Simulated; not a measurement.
## Simulated STM of Pt(110)-(1x3)-Ge, hollow site

What would an STM show on Pt(110)-(1x3)-Ge, hollow site at several biases?

Calculated with an electronic-structure code; plane-wave DFT, LDA, built-in PAW, in the first sound run; inputs show where later runs differ.

Most raw output is cut from this account.

### Step 1. Set-up

The cell holds 16 atoms: 15 Pt and 1 Ge. Its edges and angles: a = 11.760 Å, b = 2.772 Å, c = 23.570 Å, α = 90.0°, β = 90.0°, γ = 90.0°. Vacuum lies along c.

### Step 2. Relaxation

The structure is relaxed first, because levels and dipoles at a surface follow the positions of the outer atoms.

Contents of input.yaml:

```yaml
crystal:
  lattice:
    - [11.76, 0.0, 0.0]
    - [0.0, 2.7718585823, 0.0]
    - [0.0, 0.0, 23.5700426489]
  atoms:
    - { symbol: Pt, position: [0.0, 0.0, 0.3606272643] }
    - { symbol: Pt, position: [0.33333333, 0.0, 0.3606272643] }
    - { symbol: Pt, position: [0.66666667, 0.0, 0.3606272643] }
    - { symbol: Pt, position: [0.16666667, 0.5, 0.4194277218] }
    - { symbol: Pt, position: [0.5, 0.5, 0.4194277218] }
    - { symbol: Pt, position: [0.83333333, 0.5, 0.4194277218] }
    - { symbol: Pt, position: [0.0, 0.0, 0.4782281793] }
    - { symbol: Pt, position: [0.33333333, 0.0, 0.4782281793] }
    - { symbol: Pt, position: [0.66666667, 0.0, 0.4782281793] }
    - { symbol: Pt, position: [0.16666667, 0.5, 0.5370286368] }
    - { symbol: Pt, position: [0.5, 0.5, 0.5370286368] }
    - { symbol: Pt, position: [0.83333333, 0.5, 0.5370286368] }
    - { symbol: Pt, position: [0.0, 0.0, 0.5958290943] }
    - { symbol: Pt, position: [0.33333333, 0.0, 0.5958290943] }
    - { symbol: Pt, position: [0.66666667, 0.0, 0.5958290943] }
    - { symbol: Ge, position: [0.1666666667, 0.5, 0.6393727357] }
kpoints:
  mp_grid: { grid: [3, 10, 1] }
hamiltonian:
  xc: lda
scf:
  occupations: { method: fermi_dirac, width: 0.1 }
  convergence: { dr2_threshold: 1.0e-08 }
efield:
  axis: 3
  dipole_correction: true
  ramp_position: 0.97
  ramp_width: 0.06
relax:
  f_tol: 0.015
  max_steps: 90
  constraints: [{ sites: [0, 1, 2, 3, 4, 5] }]
output:
  write_potential: true
  write_density: true
  volumetric_format: npy
```

Launch:

```
dft run input.yaml --threads 4 --pin off --max-ram 12288MiB --backend cpu --events-out ev --progress --plain --runs-dir out
```

Wall time 5.1 min (4 threads of Arm Neoverse V1, shared host); peak memory 2.9 GiB; 19 min of CPU time.

Step by step:

```csv
step,energy less that of the first step (eV),largest force component (eV/Å)
1,0.0000,1.3942
2,-0.2687,0.6955
3,-0.3242,0.1162
4,-0.3282,0.0284
5,-0.3285,0.0130
```

The run keeps the 4 symmetry operations that it works with, so distortions that break them were not tested.

The atoms that moved most (Å):

```csv
atom,dx,dy,dz,length
Pt15,0.000,0.000,-0.264,0.264
Pt12,0.054,0.000,0.098,0.112
Pt11,-0.054,0.000,0.098,0.112
Pt10,0.000,0.000,-0.106,0.106
Pt9,0.000,0.000,-0.093,0.093
Pt13,0.073,0.000,-0.029,0.079
Pt14,-0.073,0.000,-0.029,0.079
Pt8,0.035,0.000,-0.030,0.046
```

The relaxed structure:

```cif
data_structure
_symmetry_space_group_name_H-M 'P 1'
_symmetry_Int_Tables_number 1
_cell_length_a 11.7600
_cell_length_b 2.7719
_cell_length_c 23.5700
_cell_angle_alpha 90.000
_cell_angle_beta 90.000
_cell_angle_gamma 90.000
_cell_volume 768.31
loop_
_atom_site_label
_atom_site_type_symbol
_atom_site_fract_x
_atom_site_fract_y
_atom_site_fract_z
_atom_site_occupancy
Pt1 Pt 0.00000 0.00000 0.36063 1
Pt2 Pt 0.33333 0.00000 0.36063 1
Pt3 Pt 0.66667 0.00000 0.36063 1
Pt4 Pt 0.16667 0.50000 0.41943 1
Pt5 Pt 0.50000 0.50000 0.41943 1
Pt6 Pt 0.83333 0.50000 0.41943 1
Pt7 Pt 0.99699 0.00000 0.47696 1
Pt8 Pt 0.33634 0.00000 0.47696 1
Pt9 Pt 0.66667 0.00000 0.47429 1
Pt10 Pt 0.16667 0.50000 0.53253 1
Pt11 Pt 0.49539 0.50000 0.54117 1
Pt12 Pt 0.83794 0.50000 0.54117 1
Pt13 Pt 0.00622 0.00000 0.59459 1
Pt14 Pt 0.32711 0.00000 0.59459 1
Pt15 Pt 0.66667 0.00000 0.58464 1
Ge16 Ge 0.16667 0.50000 0.63971 1
```

Numbers from this step:

```
energy at zero smearing        : -187881.9717 eV
work function, upper face      : 5.298 eV
work function, lower face      : 5.534 eV
dipole along the normal        : 0.04249 e·Å
step between the vacuum levels : -0.2359 eV
```

The relaxation took 5 steps and lowered the energy by 0.33 eV; the largest force on the free atoms ends at 0.013 eV/Å.

The work function of the upper face is 5.30 eV.

### Step 3. Images and spectra

This step: plane-wave DFT, LDA, built-in PAW; Tersoff-Hamann images.

In the Tersoff-Hamann model the current follows the density of the states between the Fermi level and the bias, at the tip's place. That density is a faint tail, so the mesh is dense, empty bands are added and converged tightly, and narrow windows give the spectrum.

Contents of input.yaml:

```yaml
crystal:
  lattice:
    - [11.76, 0.0, 0.0]
    - [0.0, 2.7718585823, 0.0]
    - [0.0, 0.0, 23.5700426489]
  atoms:
    - { symbol: Pt, position: [1.7e-09, 0.0, 0.3606272643] }
    - { symbol: Pt, position: [0.3333333317, 0.0, 0.3606272643] }
    - { symbol: Pt, position: [0.6666666667, 0.0, 0.3606272643] }
    - { symbol: Pt, position: [0.1666666667, 0.5, 0.4194277218] }
    - { symbol: Pt, position: [0.5000000017, 0.5, 0.4194277218] }
    - { symbol: Pt, position: [0.8333333317, 0.5, 0.4194277218] }
    - { symbol: Pt, position: [-0.0030069616, 0.0, 0.4769619948] }
    - { symbol: Pt, position: [0.3363402949, 0.0, 0.4769619948] }
    - { symbol: Pt, position: [0.6666666667, 0.0, 0.474293209] }
    - { symbol: Pt, position: [0.1666666667, 0.5, 0.5325334406] }
    - { symbol: Pt, position: [0.4953947441, 0.5, 0.5411698086] }
    - { symbol: Pt, position: [0.8379385892, 0.5, 0.5411698086] }
    - { symbol: Pt, position: [0.0062226348, 0.0, 0.5945871951] }
    - { symbol: Pt, position: [0.3271106986, 0.0, 0.5945871951] }
    - { symbol: Pt, position: [0.6666666667, 0.0, 0.5846380544] }
    - { symbol: Ge, position: [0.1666666667, 0.5, 0.6397087417] }
kpoints:
  mp_grid: { grid: [6, 22, 1] }
hamiltonian:
  xc: lda
scf:
  occupations: { method: fermi_dirac, width: 0.05 }
  convergence: { dr2_threshold: 1.0e-09 }
  n_extra_bands: 31
efield:
  axis: 3
  dipole_correction: true
  ramp_position: 0.97
  ramp_width: 0.06
output:
  band_densities:
    - { e_range: [-0.1, 0] }
    - { e_range: [-0.5, 0] }
    - { e_range: [-1.0, 0] }
    - { e_range: [0, 0.1] }
    - { e_range: [0, 0.5] }
    - { e_range: [0, 1.0] }
    - { e_range: [-2.0, -1.8] }
    - { e_range: [-1.8, -1.6] }
    - { e_range: [-1.6, -1.4] }
    - { e_range: [-1.4, -1.2] }
    - { e_range: [-1.2, -1.0] }
    - { e_range: [-1.0, -0.8] }
    - { e_range: [-0.8, -0.6] }
    - { e_range: [-0.6, -0.4] }
    - { e_range: [-0.4, -0.2] }
    - { e_range: [-0.2, 0.0] }
    - { e_range: [0.0, 0.2] }
    - { e_range: [0.2, 0.4] }
    - { e_range: [0.4, 0.6] }
    - { e_range: [0.6, 0.8] }
    - { e_range: [0.8, 1.0] }
    - { e_range: [1.0, 1.2] }
    - { e_range: [1.2, 1.4] }
    - { e_range: [1.4, 1.6] }
    - { e_range: [1.6, 1.8] }
    - { e_range: [1.8, 2.0] }
  band_residual_tolerance: 0.0001
  dos: { projected: true, e_range: [-5, 4] }
  write_potential: true
  write_density: true
  volumetric_format: npy
```

Wall time 6.8 min (4 threads); peak memory 6.8 GiB; 27 min of CPU time.

Numbers from this step:

- energy at zero smearing: -187881.9776 eV
- work function, upper face: 5.291 eV
- work function, lower face: 5.529 eV
- dipole along the normal: 0.04292 e·Å
- decay constant at -0.1 V: 1.279 Å⁻¹
- decay constant at -0.5 V: 1.316 Å⁻¹
- decay constant at -1 V: 1.342 Å⁻¹
- decay constant at +0.1 V: 1.263 Å⁻¹
- decay constant at +0.5 V: 1.228 Å⁻¹
- decay constant at +1 V: 1.217 Å⁻¹
- step between the vacuum levels: -0.2383 eV

Tip height over the top atom over a1 and a2. Constant current at the density 8.801e-08 e/Å^3, sample bias +0.1 V.

Values in Å, 12 rows by 16 columns, each cell a mean:
```
4.43 4.54 4.61 4.60 4.52 4.42 4.36 4.37 4.44 4.52 4.57 4.56 4.50 4.41 4.36 4.37
4.44 4.55 4.62 4.62 4.53 4.42 4.36 4.37 4.44 4.52 4.57 4.56 4.50 4.41 4.36 4.37
4.45 4.56 4.64 4.63 4.54 4.43 4.36 4.37 4.44 4.52 4.57 4.56 4.50 4.41 4.36 4.37
4.46 4.57 4.65 4.65 4.56 4.44 4.36 4.37 4.44 4.52 4.57 4.56 4.50 4.41 4.36 4.38
4.46 4.58 4.66 4.66 4.57 4.45 4.36 4.37 4.44 4.52 4.57 4.56 4.50 4.41 4.36 4.38
4.47 4.59 4.67 4.66 4.57 4.45 4.36 4.37 4.44 4.52 4.57 4.56 4.50 4.41 4.36 4.38
4.47 4.59 4.67 4.66 4.57 4.45 4.36 4.37 4.44 4.52 4.57 4.56 4.50 4.41 4.36 4.38
4.46 4.58 4.66 4.65 4.56 4.44 4.36 4.37 4.44 4.52 4.57 4.56 4.50 4.41 4.36 4.38
4.45 4.57 4.64 4.64 4.55 4.44 4.36 4.37 4.44 4.52 4.57 4.56 4.50 4.41 4.36 4.37
4.44 4.55 4.63 4.62 4.53 4.43 4.36 4.37 4.44 4.52 4.57 4.56 4.50 4.41 4.36 4.37
4.43 4.54 4.61 4.61 4.52 4.42 4.36 4.37 4.44 4.52 4.57 4.56 4.50 4.41 4.36 4.37
4.43 4.53 4.61 4.60 4.52 4.42 4.36 4.37 4.44 4.52 4.57 4.56 4.50 4.41 4.36 4.37
```
Columns: a1 from 0 to 0.975; rows upwards: a2 from 0 to 0.95.

Tip height over the top atom over a1 and a2. Constant current at the density 2.454e-06 e/Å^3, sample bias +1 V.

Ten even steps from '_' (3.69 Å) to '@' (4.99 Å):
```
**##%%@@@@@@@@%%##**==::..______________________..--++
**##%%@@@@@@@@%%##**==::..______________________..--++
**##%%@@@@@@@@%%##**==::..______________________..--++
**##%%@@@@@@@@%%##**==::..______________________..--++
**##%%@@@@@@@@%%##**==::..______________________..--++
**##%%@@@@@@@@%%##**==::..______________________..--++
**##%%@@@@@@@@%%##**==::..______________________..--++
**##%%@@@@@@@@%%##**==::..______________________..--++
**##%%@@@@@@@@%%##**==::..______________________..--++
**##%%@@@@@@@@%%##**==::..______________________..--++
**##%%@@@@@@@@%%##**==::..______________________..--++
**##%%@@@@@@@@%%##**==::..______________________..--++
**##%%@@@@@@@@%%##**==::..______________________..--++
**##%%@@@@@@@@%%##**==::..______________________..--++
**##%%@@@@@@@@%%##**==::..______________________..--++
**##%%@@@@@@@@%%##**==::..______________________..--++
**##%%@@@@@@@@%%##**==::..______________________..--++
**##%%@@@@@@@@%%##**==::..______________________..--++
**##%%@@@@@@@@%%##**==::..______________________..--++
**##%%@@@@@@@@%%##**==::..______________________..--++
```
Columns: a1 from 0 to 0.975; rows upwards: a2 from 0 to 0.95.

Tip height over the top atom over a1 and a2. Constant current at the density 2.576e-05 e/Å^3, sample bias -0.5 V.

Ten even steps from '_' (2.23 Å) to '@' (3.50 Å):
```
****##%%%%%%%%##**++==--::..____........______..::==++
**####%%%%%%%%##**++==--::..____........______..::==++
**##%%%%@@@@%%####++==--::______........______..::==++
**##%%%%@@@@%%%%##++==--::______........______..::==++
**##%%@@@@@@@@%%##**==--::______........______..::==++
**##%%@@@@@@@@%%##**==--::________......______..::--++
**##%%@@@@@@@@%%##**==--..________......______..::--++
**##%%@@@@@@@@%%##**==--..________......______..::--++
**##%%@@@@@@@@%%##**==--..________......______..::--++
**##%%@@@@@@@@%%##**==--..________......______..::--++
**##%%@@@@@@@@%%##**==--..________......______..::--++
**##%%@@@@@@@@%%##**==--..________......______..::--++
**##%%@@@@@@@@%%##**==--..________......______..::--++
**##%%@@@@@@@@%%##**==--::________......______..::--++
**##%%@@@@@@@@%%##**==--::______........______..::==++
**##%%%%@@@@%%%%##++==--::______........______..::==++
**##%%%%@@@@%%####++==--::______........______..::==++
**####%%%%%%%%##**++==--::..____........______..::==++
****##%%%%%%%%##**++==--::..____........______..::==++
****##%%%%%%%%##**++==--::..____........______..::==++
```
Columns: a1 from 0 to 0.975; rows upwards: a2 from 0 to 0.95.

Tip height over the top atom over a1 and a2. Constant current at the density 4.949e-07 e/Å^3, sample bias -0.5 V.

Values in Å, 12 rows by 16 columns, each cell a mean:
```
4.61 4.75 4.82 4.82 4.73 4.58 4.38 4.16 4.00 3.94 3.94 3.94 3.94 4.05 4.24 4.44
4.61 4.75 4.83 4.82 4.73 4.59 4.38 4.16 3.99 3.93 3.94 3.94 3.94 4.04 4.24 4.45
4.62 4.76 4.84 4.83 4.74 4.59 4.38 4.16 3.99 3.93 3.94 3.94 3.94 4.04 4.24 4.45
4.63 4.77 4.85 4.85 4.75 4.60 4.38 4.16 3.99 3.93 3.94 3.94 3.93 4.04 4.23 4.45
4.63 4.78 4.86 4.86 4.76 4.60 4.38 4.15 3.99 3.93 3.94 3.93 3.93 4.04 4.23 4.45
4.63 4.78 4.87 4.86 4.76 4.60 4.38 4.15 3.99 3.93 3.94 3.93 3.93 4.03 4.23 4.45
4.63 4.78 4.86 4.86 4.76 4.60 4.38 4.15 3.99 3.93 3.94 3.93 3.93 4.03 4.23 4.45
4.63 4.78 4.86 4.85 4.76 4.60 4.38 4.16 3.99 3.93 3.94 3.93 3.93 4.04 4.23 4.45
4.62 4.77 4.85 4.84 4.75 4.59 4.38 4.16 3.99 3.93 3.94 3.94 3.94 4.04 4.23 4.45
4.62 4.76 4.83 4.83 4.74 4.59 4.38 4.16 3.99 3.93 3.94 3.94 3.94 4.04 4.24 4.45
4.61 4.75 4.82 4.82 4.73 4.58 4.38 4.16 4.00 3.93 3.94 3.94 3.94 4.04 4.24 4.44
4.61 4.74 4.82 4.81 4.73 4.58 4.38 4.16 4.00 3.94 3.94 3.94 3.94 4.05 4.24 4.44
```
Columns: a1 from 0 to 0.975; rows upwards: a2 from 0 to 0.95.

Density over a1 and a2. Constant height 4.5 Å over the top atom, sample bias +1 V.

Values in units of 1e-6 e/Å³, 12 rows by 16 columns, each cell a mean:
```
3.0 5.6 7.8 7.6 5.2 2.7 1.2 0.6 0.4 0.4 0.4 0.4 0.4 0.4 0.7 1.5
3.1 5.7 7.8 7.7 5.2 2.7 1.2 0.6 0.4 0.4 0.4 0.4 0.4 0.4 0.7 1.5
3.1 5.7 8.0 7.8 5.3 2.8 1.2 0.6 0.4 0.4 0.4 0.4 0.4 0.4 0.7 1.5
3.1 5.8 8.1 7.9 5.4 2.8 1.2 0.6 0.4 0.4 0.4 0.4 0.4 0.4 0.7 1.5
3.2 5.9 8.2 8.0 5.5 2.8 1.2 0.6 0.4 0.4 0.4 0.4 0.4 0.4 0.7 1.5
3.2 5.9 8.3 8.1 5.5 2.8 1.2 0.6 0.4 0.4 0.4 0.4 0.4 0.4 0.7 1.5
3.2 5.9 8.3 8.1 5.5 2.8 1.2 0.6 0.4 0.4 0.4 0.4 0.4 0.4 0.7 1.5
3.2 5.9 8.2 8.0 5.4 2.8 1.2 0.6 0.4 0.4 0.4 0.4 0.4 0.4 0.7 1.5
3.1 5.8 8.0 7.9 5.3 2.8 1.2 0.6 0.4 0.4 0.4 0.4 0.4 0.4 0.7 1.5
3.1 5.7 7.9 7.7 5.3 2.8 1.2 0.6 0.4 0.4 0.4 0.4 0.4 0.4 0.7 1.5
3.0 5.6 7.8 7.6 5.2 2.7 1.2 0.6 0.4 0.4 0.4 0.4 0.4 0.4 0.7 1.5
3.0 5.6 7.7 7.6 5.2 2.7 1.2 0.6 0.4 0.4 0.4 0.4 0.4 0.4 0.7 1.5
```
Columns: a1 from 0 to 0.975; rows upwards: a2 from 0 to 0.95.

The local density of states 4 A over the top atom by energy, zero at the Fermi level; values in e/(Å³ eV):

```csv
energy (eV),mean over the cell,over Ge (atom 16),over Pt (atom 13)
-1.90,9.7e-7,2.0e-6,1.5e-6
-1.70,1.1e-6,2.8e-6,1.5e-6
-1.50,2.3e-6,6.9e-6,2.9e-6
-1.30,1.4e-6,3.6e-6,1.8e-6
-1.10,2.5e-6,1.1e-5,2.1e-6
-0.90,2.6e-6,1.1e-5,2.5e-6
-0.70,6.1e-6,2.3e-5,6.6e-6
-0.50,5.9e-6,2.3e-5,6.0e-6
-0.30,3.5e-6,1.2e-5,4.3e-6
-0.10,3.4e-6,9.2e-6,3.6e-6
-0.05,3.4e-6,7.3e-6,3.3e-6
0.05,3.1e-6,6.1e-6,2.4e-6
0.10,4.4e-6,1.3e-5,3.7e-6
0.30,1.1e-5,4.7e-5,8.5e-6
0.50,8.8e-6,3.6e-5,7.8e-6
0.70,9.8e-6,3.9e-5,9.3e-6
0.90,7.5e-6,2.8e-5,8.0e-6
1.10,7.1e-6,2.3e-5,8.2e-6
1.30,5.6e-6,1.4e-5,8.4e-6
1.50,8.5e-6,2.7e-5,1.0e-5
1.70,6.2e-6,1.5e-5,8.8e-6
1.90,1.3e-5,3.2e-5,1.6e-5
```

States from -0.5 to 0 eV. Planar mean of the window's density against height over the top atom:

```csv
height over the top atom (Å),planar mean of the window's density (e/Å³)
1.50,0.00116
1.75,6.4e-4
2.00,3.4e-4
2.25,1.8e-4
2.50,9.5e-5
2.75,5.0e-5
3.00,2.6e-5
3.25,1.3e-5
3.50,6.9e-6
3.75,3.6e-6
4.00,1.8e-6
4.25,9.5e-7
4.50,4.9e-7
4.75,2.6e-7
5.00,1.3e-7
5.25,7.0e-8
5.50,3.6e-8
5.75,1.9e-8
6.00,1.0e-8
6.25,5.3e-9
6.50,2.8e-9
6.75,1.5e-9
```

Projected DOS per atom over height of the atomic layer and energy from the Fermi level. Layers: Pt3 Pt3 Pt3 Pt3 Pt3 Ge from below.

Values in states/eV, 22 rows by 6 columns, each cell a mean:
```
0.16 0.17 0.15 0.17 0.17 0.41
0.15 0.16 0.15 0.15 0.16 0.28
0.22 0.24 0.21 0.22 0.23 0.44
0.26 0.29 0.20 0.26 0.25 0.56
0.31 0.29 0.26 0.26 0.25 0.65
0.25 0.25 0.22 0.23 0.23 0.49
0.27 0.24 0.22 0.24 0.24 0.42
0.34 0.28 0.29 0.30 0.34 0.64
0.57 0.45 0.56 0.48 0.60 0.67
2.02 1.79 1.86 1.35 1.22 0.35
2.40 1.66 1.47 1.69 1.68 0.46
2.08 1.51 0.93 1.55 1.70 0.51
2.01 1.37 0.99 1.50 1.61 0.32
2.19 1.36 1.48 1.29 1.50 0.29
2.37 0.95 1.34 1.13 1.67 0.38
1.76 0.90 0.96 0.95 1.46 0.43
1.67 1.22 1.02 1.36 1.58 0.36
2.03 1.84 1.79 1.56 2.09 0.47
1.69 1.75 1.85 1.82 1.91 0.65
1.14 1.55 1.28 1.41 1.55 0.55
1.36 2.02 1.30 1.72 1.63 0.36
0.57 1.17 1.02 1.13 1.14 0.33
```
Columns: height of the atomic layer (Å) from 8.5 to 15.1 (not evenly spaced); rows upwards: energy from the Fermi level (eV) from -4.97 to 3.92.

(Part 1 of 2 ends here.)

[Logs are printed without paths, hosts, clocks, repeated set-up lines and the standing remarks that a program may print on its own settings, such as how far it seeks lower states.]

[Hosts, paths, dates, database ids (printed as entryN), source tags and the programs' standing remarks are cut or masked in the printed files.]
